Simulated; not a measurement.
# Hf2CCl2 MXene monolayer in a perpendicular field, part 2 of 2

Wanted: the out-of-plane response of the Hf2CCl2 MXene monolayer. A positive field points along +c.

Plane-wave DFT, PBE-D3(BJ), built-in PAW.

So far. Step 2 (Relaxation): The lattice constant a goes from 3.289 to 3.379 Å.

### 3. Single point, field 0

A sawtooth potential applies the field, turning back in the middle of the vacuum. With the dipole correction the typed value is the field outside the slab. The induced dipole is small, so the SCF threshold is tight.

The cell differs from the one that the last finished run ended in (c 43.233 → 23.918 Å).

File input.yaml:

```yaml
crystal:
  lattice:
    - [3.3785808904, 0.0, 0.0]
    - [-1.6892904452, 2.9259368798, 0.0]
    - [0.0, 0.0, 23.9180085857]
  atoms:
    - { symbol: Cl, position: [0.3333333333, 0.6666666667, 0.3762855075] }
    - { symbol: Hf, position: [0.6666666667, 0.3333333333, 0.4510886467] }
    - { symbol: C, position: [0.0, 0.0, 0.5] }
    - { symbol: Hf, position: [0.3333333333, 0.6666666667, 0.5489113533] }
    - { symbol: Cl, position: [0.6666666667, 0.3333333333, 0.6237144925] }
kpoints:
  mp_grid: { grid: [18, 18, 1] }
  band_path:
    path: [[0, 0, 0], [0.5, 0, 0], [0.33333333, 0.33333333, 0], [0, 0, 0]]
    npoints: 16
hamiltonian:
  xc: pbe
  dispersion: d3bj
scf:
  occupations: { method: fermi_dirac, width: 0.02585 }
  convergence: { dr2_threshold: 1.0e-10 }
efield:
  axis: 3
  dipole_correction: true
  ramp_position: 0.97
  ramp_width: 0.06
  amplitude: 0
output:
  dos: { projected: true, e_range: [-6, 5] }
  write_potential: true
  write_density: true
  volumetric_format: npy
  elf: true
```

The run is started by

```sh
$ dft run input.yaml --threads 2 --pin off --max-ram 3072MiB --backend cpu --events-out ev --progress --plain --runs-dir out
```

Numbers of over 12 decimals in the logs are rounded to 6 here.

The program printed:

```text
[...]
Crystal: 5 atoms, lattice volume = 236.442 Å³
Basis set: ecut = 420 eV, 4639 PW (Γ)
Bands: 42, of which v1, the nominal top of the filled ones, is band 35 counted from 1 (34 counted from 0)
Symmetry: 6 space group operations
k-points: 37 of 324 (time reversal used)
[...]
SCF iter   1: F=—  HF=-33861.175949 eV  |F-HF|=—  |Δ(HF+E_count)|=         —  Δρ=2.91e-3  dr2=6.14e-2  ethr=1.77e-3  p=-0.000 e·Å  D=-8.19e-14 V/Å  ΔV_dip=0.00 eV  dr2_dipole=9.69e-8  V_vac-E_F(+/−)=4.27/4.27 eV  ⟨swp⟩=7.5  Hψ=6783  notcnv=0  defer=5
efield: sawtooth ramp at fractional position 0.9700 (set: `efield.ramp_position`, or a place that a band, a saddle search or an elastic batch's reference lends), width 0.0600; the density the first Hamiltonian is built on has a dipole p = -0.000 e·Å; the dipole correction subtracts the counter field D = -8.19e-14 V/Å, which shifts the + side's vacuum level by +0.00 eV against the − side's; the planar-averaged density in the ramp window peaks in size at 3.8e-6 e/Å³
[...]
SCF iter   2: F=—  HF=-33861.177911 eV  |F-HF|=—  |Δ(HF+E_count)|=   1.96e-3  Δρ=2.47e-3  dr2=1.98e-2  ethr=8.77e-5  p=0.000 e·Å  D=2.56e-5 V/Å  ΔV_dip=-0.00 eV  dr2_dipole=6.47e-8  V_vac-E_F(+/−)=3.70/3.70 eV  ⟨swp⟩=4.5  Hψ=3730  notcnv=0  defer=67
[...]
SCF iter  10: F=-33861.172983 eV  HF=-33861.172983 eV  |F-HF|=1.46e-11  |Δ(HF+E_count)|=  9.09e-10  Δρ=9.21e-8  dr2=1.53e-11  ethr=1.00e-12  p=0.000 e·Å  D=8.35e-10 V/Å  ΔV_dip=-0.00 eV  dr2_dipole=7.07e-15  V_vac-E_F(+/−)=3.80/3.80 eV  ⟨swp⟩=11.8  Hψ=5081  notcnv=0
SCF 1 converged in 10 iterations: F = -33861.172983 eV  dr2 = 1.53e-11
[...]
NSCF: frozen V_eff on 49 k-points
efield: sawtooth ramp at fractional position 0.9700 (kept from the solve that this one continues, or follows in the run), width 0.0600; the density the first Hamiltonian is built on has a dipole p = 0.000 e·Å; the dipole correction subtracts the counter field D = 8.35e-10 V/Å, which shifts the + side's vacuum level by -0.00 eV against the − side's; the planar-averaged density in the ramp window peaks in size at 1.6e-7 e/Å³
[...]
SCF converged after 10 iterations
Free energy (F): -33861.172983 eV
[...]
Internal energy: -33861.168850 eV  (E = F + TS)
E sigma→0 (E₀):  -33861.170916 eV
Entropy (-TS):   -0.004133 eV (-0.827 meV/atom)
Fermi energy:    3.049687 eV
Dipole field:    D = -0.000000 V/Å  (p = -0.000000 e·Å, saw-weighted, corrected)
Work function:   Φ+ = 3.8042 eV   Φ− = 3.8042 eV
Levels:          The Fermi level and band energies are counted from a zero that moves with the ramp; work functions are not
[...]
--- Band table (eV; the first three rows and the last of 37) ---
  k-point 0: bands = [... 31 lower, -1.1270, 0.0002, 0.0002, 3.0422, 3.0422, 3.6389, 5.0340, 5.5273, ... 3 higher]
  k-point 1: bands = [... 31 lower, -1.0614, -0.1520, -0.0380, 2.9282, 3.1165, 3.6632, 5.1672, 5.4530, ... 3 higher]
  k-point 2: bands = [... 31 lower, -1.0010, -0.5015, -0.1301, 2.6242, 3.3285, 3.7413, 5.0825, 5.5642, ... 3 higher]
  k-point 36: bands = [... 31 lower, -1.4134, -1.4134, -0.3613, 3.5204, 3.9497, 3.9497, 5.8035, 6.5245, ... 3 higher]
```

Wall time 29 s (2 threads of Arm Neoverse V2, shared host); peak memory 0.68 GiB; 58 s of CPU time.

The column dr2 measures how far the density is from self-consistency, as an energy; F and HF (Harris–Foulkes) agree once it is small.

Numbers from this step:

```
energy at zero smearing   : -33861.1709 eV
work function, upper face : 3.804 eV
dipole along the normal   : -1.35e-7 e·Å
```

Running mean over a fixed 2.5 Å (it still follows the layers) of the planar mean; the ramp of the sawtooth is left out. Table of electron's electrostatic potential energy less the Fermi level by z:

z (Å), electron's electrostatic potential energy less the Fermi level (eV) and a bar from the least value:
```
      3.0        3.8 ##############################
      3.5        3.8 ##############################
      4.0        3.8 ##############################
      4.5        3.8 ##############################
      5.0        3.8 ##############################
      5.5        3.8 ##############################
      6.0        3.8 ##############################
      6.5        3.7 ##############################
      7.0        3.4 #############################
      7.5        1.8 ##########################
      8.0       -0.7 #####################
      8.5       -2.6 #################
      9.0       -4.7 #############
      9.5       -7.4 #######
     10.0       -9.1 ###
     10.5       -9.3 ###
     11.0       -9.9 ##
     11.5      -10.6 
     12.0      -10.7 
     12.5      -10.5 
     13.0       -9.7 ##
     13.5       -9.3 ###
     14.0       -9.0 ####
     14.5       -7.0 ########
     15.0       -4.3 #############
     15.5       -2.4 #################
     16.0       -0.3 ######################
     16.5        2.1 ###########################
     17.0        3.5 #############################
     17.5        3.7 ##############################
     18.0        3.8 ##############################
     18.5        3.8 ##############################
     19.0        3.8 ##############################
     19.5        3.8 ##############################
     20.0        3.8 ##############################
     20.5        3.8 ##############################
```

The density of states has structure finer than the step of the table below, so its rows give means over 0.2 eV, whole bins alone (the curve runs from -6 to 1.99 eV). Peaks (eV: height): -5.86: 14.5, -4.92: 7.80, -4.87: 7.66, -4.57: 8.54, -4.02: 10.2, -3.93: 6.36, -3.46: 8.52.

Density of states against energy, zero at the Fermi level; means over each step:

energy (eV), density of states (states/eV a cell) and a bar:
```
     -5.8        5.1 ############################
     -5.6        2.4 #############
     -5.4        3.0 ################
     -5.2        4.5 ########################
     -5.0        5.5 ##############################
     -4.8        3.1 #################
     -4.6        5.2 ############################
     -4.4        2.8 ###############
     -4.2        2.8 ###############
     -4.0        5.4 #############################
     -3.8        4.1 ######################
     -3.6        4.9 ###########################
     -3.4        5.2 ############################
     -3.2        1.4 #######
     -3.0        0.1 #
     -2.8        0.0 
     -2.6        0.0 
     -2.4        0.2 #
     -2.2        0.6 ###
     -2.0        0.7 ####
     -1.8        0.8 ####
     -1.6        0.9 #####
     -1.4        0.9 #####
     -1.2        1.1 ######
     -1.0        1.5 ########
     -0.8        1.1 ######
     -0.6        0.8 #####
     -0.4        0.6 ###
     -0.2        0.5 ###
      0.0        1.0 #####
      0.2        2.0 ###########
      0.4        1.2 ######
      0.6        1.3 #######
      0.8        1.6 #########
      1.0        1.3 #######
      1.2        1.1 ######
      1.4        1.0 ######
      1.6        1.0 ######
      1.8        1.1 ######
```

Projected DOS per atom over height of the atomic layer and energy from the Fermi level. Layers: Cl Hf C Hf Cl from below.

Ten even steps from '_' (0.00 states/eV) to '@' (2.49 states/eV), each cell a mean:
```
__::__::__
__..__..__
__..__..__
__::__::__
__::__::__
__::__::__
__________
__..__..__
__..__..__
__..__..__
__..__..__
__..__..__
__________
__________
....++....
__--@@--__
::--##--::
::..==..::
++..::..++
%%..__..%%
==______==
##..__..##
```
Columns: height of the atomic layer (Å) from 9 to 14.9 (not evenly spaced); rows upwards: energy from the Fermi level (eV) from -5.96 to 1.96.

Electronic bands along the path, in eV, zero at the Fermi level:

| point | band 32 | band 33 | band 34 | band 35 | band 36 | band 37 | band 38 | band 39 |
| --- | --- | --- | --- | --- | --- | --- | --- | --- |
| Γ | -4.18 | -3.05 | -3.05 | -0.01 | -0.01 | 0.59 | 1.98 | 2.48 |
| halfway | -4.11 | -3.95 | -3.34 | -1.47 | 1.03 | 1.25 | 2.06 | 2.57 |
| M | -4.74 | -3.49 | -3.21 | -2.43 | 2.28 | 2.96 | 3.24 | 3.41 |
| halfway | -4.66 | -3.98 | -3.45 | -1.25 | 1.70 | 2.33 | 2.71 | 3.45 |
| K | -4.46 | -4.46 | -3.41 | 0.47 | 0.90 | 0.90 | 2.75 | 3.47 |
| halfway | -4.20 | -3.92 | -3.67 | -0.89 | -0.03 | 2.00 | 2.61 | 2.65 |
| Γ | -4.18 | -3.05 | -3.05 | -0.01 | -0.01 | 0.59 | 1.98 | 2.48 |

ELF in the ca plane at fractional y = 0.333, with atoms of Hf and Cl within 0.2 Å of it. It is the smooth field of the valence electrons, not physical close to the nuclei.

Values, 5 rows by 16 columns, each cell a mean:
```
0.00 0.00 0.00 0.00 0.06 0.28 0.23 0.58 0.31 0.27 0.32 0.81 0.79 0.25 0.01 0.00
0.00 0.00 0.00 0.00 0.01 0.04 0.25 0.81 0.45 0.30 0.48 0.59 0.84 0.38 0.02 0.00
0.00 0.00 0.00 0.00 0.06 0.27 0.23 0.60 0.31 0.27 0.33 0.81 0.79 0.26 0.01 0.00
0.00 0.00 0.00 0.02 0.28 0.71 0.50 0.18 0.51 0.27 0.16 0.36 0.26 0.04 0.00 0.00
0.00 0.00 0.00 0.02 0.29 0.73 0.52 0.19 0.53 0.27 0.15 0.33 0.23 0.03 0.00 0.00
```
Columns run along c (16.0 Å, from fractional 0.14 to 0.81 of the cell), rows up along a (3.4 Å). Atoms in or near the plane, at fractional coordinates: Hf at (0.45, 0.67), Cl at (0.62, 0.67).

Electrostatic potential energy in the ca plane at fractional y = 0.333, with atoms of Hf and Cl within 0.2 Å of it. With pseudopotentials it is smooth inside the atoms' cores, unlike the true potential.

Ten even steps from '0' (-38 eV) to '9' (7 eV), each cell a mean:
```
99999999999999999875335788888886579999999999
99999999999999999851001689988840027999999999
99999999999999999740000489999720005999999999
99999999999999999850000589998730016999999999
99999999999999999863113788888863258999999999
99999999999999998887667888777888889999999999
99999999999999988888888887666789999999999999
99999999999999988888889887656789999999999999
99999999999999988888778888767889999999999999
```
Columns run along c (16.0 Å, from fractional 0.14 to 0.81 of the cell; values clipped at the 3rd and 97th percentile), rows up along a (3.4 Å). Atoms in or near the plane, at fractional coordinates: Hf at (0.45, 0.67), Cl at (0.62, 0.67).

Valence density in the ca plane at fractional y = 0.333, with atoms of Hf and Cl within 0.2 Å of it. It is the smooth field of the valence electrons, not physical close to the nuclei.

Ten steps, logarithmic in the rise over the least value, from '0' (0 e/Å³) to '9' (27 e/Å³), each cell a mean:
```
00000000000000000001111244311111112332100000
00000000000000000000002688631110113444310000
00000000000000000000003799841100123323310000
00000000000000000000003699731100123434310000
00000000000000000000011466421111112333210000
00000000000000000001111122211111111221100000
00000000000000000012211111122222210000000000
00000000000000000012221111122222210000000000
00000000000000000011111111112122111111000000
```
Columns run along c (16.0 Å, from fractional 0.08 to 0.75 of the cell), rows up along a (3.4 Å). Atoms in or near the plane, at fractional coordinates: Hf at (0.45, 0.67), Cl at (0.62, 0.67).

The work function of the upper face is 3.80 eV.

### 4. Single point, field 0.1 V/Å

input.yaml, as its differences from that of step 3:

```diff
@@ -27,5 +27,4 @@
   ramp_width: 0.06
-  amplitude: 0
+  amplitude: 0.1
 output:
-  dos: { projected: true, e_range: [-6, 5] }
   write_potential: true
@@ -33,2 +32 @@
   volumetric_format: npy
-  elf: true
```

The program printed:

```text
[...]
Crystal: 5 atoms, lattice volume = 236.442 Å³
Basis set: ecut = 420 eV, 4639 PW (Γ)
Bands: 42, of which v1, the nominal top of the filled ones, is band 35 counted from 1 (34 counted from 0)
Symmetry: 6 space group operations
k-points: 37 of 324 (time reversal used)
[...]
k-point 0: bands = [... 31 lower, -1.1270, 0.0001, 0.0001, 3.0419, 3.0419, 3.6385, 5.0331, 5.5270, ... 3 higher]
  k-point 1: bands = [... 31 lower, -1.0613, -0.1521, -0.0381, 2.9279, 3.1162, 3.6627, 5.1668, 5.4475, ... 3 higher]
  k-point 2: bands = [... 31 lower, -1.0010, -0.5017, -0.1302, 2.6239, 3.3281, 3.7408, 5.0809, 5.5639, ... 3 higher]
  k-point 36: bands = [... 31 lower, -1.4171, -1.4103, -0.3616, 3.5200, 3.9457, 3.9530, 5.8031, 6.5241, ... 3 higher]
[key lines of the parts left out:]
SCF converged after 16 iterations
Free energy (F): -33861.174937 eV
Fermi energy:    3.049340 eV
Dipole field:    D = 0.029910 V/Å  (p = 0.039083 e·Å, saw-weighted, corrected)
```

Wall time 37 s (2 threads); peak memory 0.67 GiB.

The dipole is 0.0391 e·Å.

### 5. Atoms held, field -0.1 V/Å

input.yaml, as its differences from that of step 4:

```diff
@@ -27,3 +27,3 @@
   ramp_width: 0.06
-  amplitude: 0.1
+  amplitude: -0.1
 output:
```

The program printed:

```text
[...]
Crystal: 5 atoms, lattice volume = 236.442 Å³
Basis set: ecut = 420 eV, 4639 PW (Γ)
Bands: 42, of which v1, the nominal top of the filled ones, is band 35 counted from 1 (34 counted from 0)
Symmetry: 6 space group operations
k-points: 37 of 324 (time reversal used)
[...]
k-point 0: bands = [... 31 lower, -1.1270, 0.0001, 0.0001, 3.0419, 3.0419, 3.6385, 5.0331, 5.5270, ... 3 higher]
  k-point 1: bands = [... 31 lower, -1.0613, -0.1521, -0.0381, 2.9279, 3.1162, 3.6627, 5.1668, 5.4475, ... 3 higher]
  k-point 2: bands = [... 31 lower, -1.0010, -0.5017, -0.1302, 2.6239, 3.3281, 3.7408, 5.0809, 5.5639, ... 3 higher]
  k-point 36: bands = [... 31 lower, -1.4171, -1.4103, -0.3616, 3.5200, 3.9456, 3.9530, 5.8031, 6.5241, ... 3 higher]
[key lines of the parts left out:]
SCF converged after 16 iterations
Free energy (F): -33861.174937 eV
Fermi energy:    3.049339 eV
Dipole field:    D = -0.029910 V/Å  (p = -0.039083 e·Å, saw-weighted, corrected)
```

It took 38 s on 2 threads; peak memory 0.66 GiB; 75 s of CPU time.

The dipole is -0.0391 e·Å.

### 6. Response, atoms held

This step: plane-wave DFT, PBE-D3(BJ), built-in PAW; response to a field along the normal, atoms held.

The dipoles give the slope, and the difference of two potentials shows where the field is screened.

Numbers from this step:

| Quantity | Value |
| --- | --- |
| equivalent conductor thickness p/(ε₀AE) | 7.154 Å |
| distance between the outer atoms | 5.918 Å |

Table of dipole of the cell by applied field:

| applied field (V/Å) | dipole of the cell (e·Å) |
| --- | --- |
| -0.1000 | -0.0391 |
| 0.0000 | -1.3e-7 |
| 0.1000 | 0.0391 |

Local field over the applied field, running mean. From the potentials at -0.1 and 0.1 V/Å; running mean over 2.5 Å. Local field over applied field against z:

| z (Å) | local field over applied field |
| --- | --- |
| 4.5 | 1.000 |
| 5.0 | 0.998 |
| 5.5 | 0.995 |
| 6.0 | 0.983 |
| 6.5 | 0.949 |
| 7.0 | 0.868 |
| 7.5 | 0.728 |
| 8.0 | 0.557 |
| 8.5 | 0.391 |
| 9.0 | 0.261 |
| 9.5 | 0.175 |
| 10.0 | 0.126 |
| 10.5 | 0.101 |
| 11.0 | 0.0792 |
| 11.5 | 0.0440 |
| 12.0 | 0.0244 |
| 12.5 | 0.0502 |
| 13.0 | 0.0837 |
| 13.5 | 0.104 |
| 14.0 | 0.132 |
| 14.5 | 0.186 |
| 15.0 | 0.279 |
| 15.5 | 0.416 |
| 16.0 | 0.586 |
| 16.5 | 0.753 |
| 17.0 | 0.885 |
| 17.5 | 0.958 |
| 18.0 | 0.986 |
| 18.5 | 0.996 |
| 19.0 | 0.999 |
| 19.5 | 1.000 |

The induced electron density oscillates, so the rows of the table below give means over windows of 1 Å about each position, cut where the curve ends. Its maxima inside the range that stand out by 2 % of the span (Å: e/Å³ per V/Å): 8.2: 0.00373, 10.8: 0.00163, 14.1: 0.00118. Its minima: 9.9: -0.00118, 13.2: -0.00163, 15.7: -0.00373.

Electrons, planar mean, per unit field. The induced electron density by z; means over each step:

| z (Å) | induced electron density (e/Å³ per V/Å) |
| --- | --- |
| 5 | 7.7e-6 |
| 6 | 8.7e-5 |
| 7 | 8.0e-4 |
| 8 | 0.00307 |
| 9 | 1.0e-3 |
| 10 | -3.6e-4 |
| 11 | 9.1e-4 |
| 12 | -1.0e-5 |
| 13 | -9.9e-4 |
| 14 | 4.9e-4 |
| 15 | -0.00128 |
| 16 | -0.00296 |
| 17 | -6.8e-4 |
| 18 | -7.1e-5 |
| 19 | -6.3e-6 |

By hand: between -0.1 and 0.1 V/Å the dipole changes by 0.07817 e·Å, a slope of 0.3908 e·Å²/V. A perfect conductor of thickness t has p = ε₀AEt, so t = 180.95 × 0.3908 / 9.886 = 7.15 Å (e/ε₀ = 180.95 V·Å, A in Å²).

The induced dipole is that of a conductor 7.15 Å thick.

### 7. Results

| Item | Value |
| --- | --- |
| gap without field | none |
| work function, upper face | 3.80 eV |
| equivalent conductor thickness, atoms held | 7.15 Å |

What this shows: The induced dipole equals that of a perfect conductor 7.15 Å thick, while the outer atoms lie 5.92 Å apart. There is no gap over 0.03 eV, with or without the field. The main runs have no spin polarisation; a magnetic state could lie lower and would change these results. Spin-orbit coupling is left out, which matters for the bands of elements this heavy. The MXene's terminations sit over the metal atoms of its far layer; the site over carbon or nitrogen, which some compounds prefer, was not run.

[Logs are printed without paths, hosts, clocks, repeated set-up lines and the standing remarks that a program may print on its own settings, such as how far it seeks lower states.]

[Hosts, paths, dates, database ids (printed as entryN), source tags and the programs' standing remarks are cut or masked in the printed files.]

[Maps of the electrostatic potential energy from the program leave out the sawtooth potential of an applied field or a dipole correction, so their vacuum need not be flat; planar profiles and work functions include it.]

[The density of states shown here was stored with 400 of the rows of the run's finer table, so its peaks can read low, often by over a quarter, or be missed, and its means over a window can be off by a tenth or more.]
